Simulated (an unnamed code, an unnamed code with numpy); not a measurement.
# Zn3CdTe4 (ordered alloy, x = 0.75, cubic ordering, run in its primitive cell, cell built by hand): Seebeck coefficient, 300 K against p-type doping, fitted and tested on a withheld row

The structure was built from a prototype and need not be the compound's stable phase.

System: Zn3CdTe4 (ordered alloy, x = 0.75, cubic ordering, run in its primitive cell, cell built by hand), 3 Zn, 1 Cd and 4 Te in the cell, space group P-43m. Cell as run: a = 6.227, b = 6.227, c = 6.227 Å, angles 90.0, 90.0, 90.0°, 8 atoms.

Method: DFT r2SCAN, scalar-relativistic, plane waves, PAW; PAW set soft_1 (unnamed code). Settings shared by all rows: cutoff 500 eV. The valence top is 3-fold degenerate, so holes have several branches whose masses depend on direction. Spin–orbit coupling, left out here, would split a branch off, which lowers the hole density of states and the p-type Seebeck coefficient. Semilocal functionals usually give gaps that are too small, and light masses that are too light along with them. Spin–orbit coupling is left out, which can shift and split bands of the heavier elements.

Boltzmann transport in rigid bands with a constant relaxation time, without phonon drag. Mean of the diagonal.

Results; the value marked ? is withheld:

| p-type doping (cm⁻³) | Seebeck coefficient, 300 K (μV/K) |
| --- | --- |
| 1.000e17 | ? |
| 1.000e18 | 559.1 |
| 3.000e18 | 464.8 |
| 1.000e19 | 362.3 |
| 3.000e19 | 270.6 |
| 1.000e20 | 173.6 |
| 3.000e20 | 98.4 |
| 1.000e21 | 63.8 |

Q: What Seebeck coefficient, 300 K should the row at p-type doping = 1.000e17 cm⁻³ hold? Fit a suitable law to the other rows.

**Law.** For a non-degenerate semiconductor the Seebeck coefficient moves by (k/e) ln 10 = 198 μV/K for each decade of carriers, a straight line in log10 n. Only rows with |S| over 200 μV/K (a picked bound, near the onset of degeneracy) and past any maximum of |S| are used. In symbols, S = c0 + c1 log10 n, with Seebeck coefficient, 300 K in μV/K.

**Fit.** Least squares on 4 rows: the means are 18.7385 for log10 n and 414.2 for the value; the sums about the means are Sxx = 1.22753 and Sxy = -239.861. So c1 = Sxy/Sxx = -195.401 and c0 = 414.2 − c1 × 18.7385 = 4075.73.

| p-type doping (cm⁻³) | log10 n | computed | fit | computed − fit |
| --- | --- | --- | --- | --- |
| 1.000e18 | 18 | 559.1 | 558.51 | 0.59 |
| 3.000e18 | 18.477 | 464.8 | 465.31 | -0.51 |
| 1.000e19 | 19 | 362.3 | 363.11 | -0.81 |
| 3.000e19 | 19.477 | 270.6 | 269.90 | 0.70 |

The slope is -195 μV/K a decade, 98 % of the non-degenerate 198.

**Prediction.** At p-type doping = 1.000e17 cm⁻³, log10 n = 17, so the law predicts 753.91 μV/K. The computed value is 757.4 μV/K, 3.49 above the prediction (0.5 % of it). The row lies beyond the fitted rows, so this is an extrapolation. The miss is 5.3 times the rms residual of the fit, 0.66.

Measured cost of this study's runs, whether or not they are used above (unnamed code, r2SCAN, Zn3CdTe4, 8 atoms, k-mesh 4×4×4, cutoff 500 eV), all on 8 threads of Intel Xeon Platinum 8581C at 2.30GHz (Emerald Rapids), shared host:

| run | dense mesh | runs | wall time |
| --- | --- | --- | --- |
| SCF | – | 1 | 3.4 s |
| cell relaxation | – | 3 | 8.2 to 14 s each |
| SCF, dense-mesh levels and bands, from a saved state | 8×8×8 | 1 | 12 s |
| SCF and states at listed k-points, from a saved state | – | 1 | 31 s |

Each time is that of one step. Some steps read the files of earlier runs, which need not all be listed here.

[Hosts, paths, dates, database ids (printed as entryN), source tags and the programs' standing remarks are cut or masked in the printed files.]
